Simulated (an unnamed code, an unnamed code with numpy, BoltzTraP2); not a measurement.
# CsTlF2 (invented, alpha-NaFeO2 type): Seebeck coefficient, 300 K against p-type doping, fitted and tested on a withheld row

System: CsTlF2 (invented, alpha-NaFeO2 type), 1 Cs, 1 Tl and 2 F in the cell, space group R-3m. Cell as run: a = 7.229, b = 7.229, c = 7.229 Å, angles 33.6, 33.6, 33.6°, 4 atoms. From the study “CsTlF2 (invented, alpha-NaFeO2 type): band edges, effective masses and transport”.

Method: DFT PBE, scalar-relativistic, plane waves, PAW (unnamed code). Settings shared by all rows: cutoff 420 eV. Semilocal functionals usually give gaps that are too small, and light masses that are too light along with them. Spin–orbit coupling is left out, which can shift and split bands of the heavier elements. The structure was built on a prototype and is not known to exist; its stability against other structures was not tested.

Boltzmann transport in rigid bands with a constant relaxation time, without phonon drag. Mean of the diagonal.

Results; the value marked ? is withheld:

```tsv
p-type doping (cm⁻³)	Seebeck coefficient, 300 K (μV/K)
1.000e17	963.8
1.000e18	765.4
3.000e18	670.7
1.000e19	567.0
3.000e19	472.5
1.000e20	?
3.000e20	275.2
1.000e21	174.0
```

Q: Fit the rows given and predict the Seebeck coefficient, 300 K at p-type doping = 1.000e20 cm⁻³.

**Law.** For a non-degenerate semiconductor the Seebeck coefficient moves by (k/e) ln 10 = 198 μV/K for each decade of carriers, a straight line in log10 n. Only rows with |S| over 200 μV/K (a picked bound, near the onset of degeneracy) and past any maximum of |S| are used. In symbols, S = c0 + c1 log10 n, with Seebeck coefficient, 300 K in μV/K.

**Fit.** Least squares on 6 rows: the means are 18.7385 for log10 n and 619.1 for the value; the sums about the means are Sxx = 7.27229 and Sxy = -1440.56. So c1 = Sxy/Sxx = -198.088 and c0 = 619.1 − c1 × 18.7385 = 4330.98.

```tsv
p-type doping (cm⁻³)	log10 n	computed	fit	computed − fit
1.000e17	17	963.8	963.48	0.32
1.000e18	18	765.4	765.40	0.00
3.000e18	18.477	670.7	670.91	-0.21
1.000e19	19	567.0	567.31	-0.31
3.000e19	19.477	472.5	472.82	-0.32
3.000e20	20.477	275.2	274.73	0.47
```

The slope is -198 μV/K a decade, 100 % of the non-degenerate 198.

**Prediction.** At p-type doping = 1.000e20 cm⁻³, log10 n = 20, so the law predicts 369.22 μV/K. The computed value is 369.0 μV/K, 0.22 below the prediction (0.1 % of it). The row lies between fitted rows, so this is an interpolation. The miss is smaller than the rms residual of the fit, 0.31.

Wall times in the study that this comes from, which may hold more runs than are used here (unnamed code, PBE, CsTlF2, 4 atoms, k-mesh 6×6×6, cutoff 420 eV), all on 2 threads of Arm Neoverse V2, shared host:

| run | dense mesh | runs | wall time |
| --- | --- | --- | --- |
| SCF | – | 1 | 1.7 s |
| cell relaxation | – | 2 | 5.9 to 15 s each |
| SCF, dense-mesh levels and bands, from a saved state | 18×18×18 | 1 | 28 s |
| SCF and states at listed k-points, from a saved state | – | 3 | 2.8 to 11 s each |

[Launcher and loader lines and one remark on files are left out of these logs.]

[Logs are printed without paths, hosts, clocks, repeated set-up lines and the standing remarks that a program may print on its own settings, such as how far it seeks lower states.]

[Hosts, paths, dates, database ids (printed as entryN), source tags and the programs' standing remarks are cut or masked in the printed files.]
